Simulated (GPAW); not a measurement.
# 1T-CdClI monolayer: dipole along the normal against field, fitted and tested on a withheld row

System: 1T-CdClI monolayer, 1 I, 1 Cd and 1 Cl in the cell. Cell as run: a = 4.136, b = 4.136, c = 17.130 Å, angles 90.0, 90.0, 120.0°, 3 atoms. From the study “1T-CdClI monolayer in an electric field”.

Method: GPAW, PAW setups; layer in a repeated cell with vacuum, relaxation of atoms and in-plane cell; induced dipole against applied field (GPAW 26.7.0). Settings shared by all rows: cutoff 400 eV. The levels nearest the Fermi level on the mesh lie 2.42 eV apart, so the slab is gapped there: the smearing puts the Fermi level inside the gap, and from either face the ionisation energy is the work function plus 1.4 eV. Both are Kohn-Sham levels on the mesh, and semilocal gaps are too small, so the affinity tends to come out too large and the ionisation energy too small. The relaxation of atoms and cell ran in a fully periodic cell without the dipole layer, so the atoms of this polar layer felt a small spurious field. The layer's cell and atoms come from the relaxation; spin-orbit coupling and temperature are left out.

The table, with one value held back:

```csv
field (V/Å),dipole along the normal (e·Å)
-0.2,-0.1158
-0.1,-0.0779
-0.05,-0.0589
0,-0.0398
0.05,?
0.1,-0.0018
0.2,0.0362
0.3,0.0744
```

**Question.** Fit the rows given and predict the dipole along the normal at field = 0.05 V/Å.

**Law.** In a weak field the induced dipole is proportional to the field, so the points should lie on a straight line whose intercept is the permanent dipole. In symbols, p = c0 + c1 F, with dipole along the normal in e·Å.

**Fit.** Least squares on 7 rows: the means are 0.0357143 for F and -0.0262286 for the value; the sums about the means are Sxx = 0.183571 and Sxy = 0.0698321. So c1 = Sxy/Sxx = 0.380409 and c0 = -0.0262286 − c1 × 0.0357143 = -0.039815.

```csv
field (V/Å),computed,fit,computed − fit
-0.2,-0.1158,-0.11590,0.00010
-0.1,-0.0779,-0.07786,-0.00004
-0.05,-0.0589,-0.05884,-0.00006
0,-0.0398,-0.03982,0.00002
0.1,-0.0018,-0.00177,-0.00003
0.2,0.0362,0.03627,-0.00007
0.3,0.0744,0.07431,0.00009
```

The slope, 0.38 e Å²/V, is the response of the cell; times 14.40 eV Å it is a polarisability volume α of 5.48 Å³. Over the cell's area of 14.82 Å², 4πα/A = 4.65 Å, which in a slab model is d (1 − 1/ε).

**Prediction.** At field = 0.05 V/Å the law predicts -0.02079 e·Å. The computed value is -0.0208 e·Å, within one unit of its last digit of the prediction. The row lies between fitted rows, so this is an interpolation. The miss is of the size of the rounding of the printed values.

Measured cost of this study's runs, whether or not they are used above (GPAW, whole script, PBE, CdICl, 3 atoms, k-mesh 9×9, cutoff 400 eV): 8 runs, 18 to 51 s each, on 1 thread of Arm Neoverse V1, shared host.

[Logs are printed without paths, hosts, clocks, repeated set-up lines and the standing remarks that a program may print on its own settings, such as how far it seeks lower states.]

[Hosts, paths, dates, database ids (printed as entryN), source tags and the programs' standing remarks are cut or masked in the printed files.]
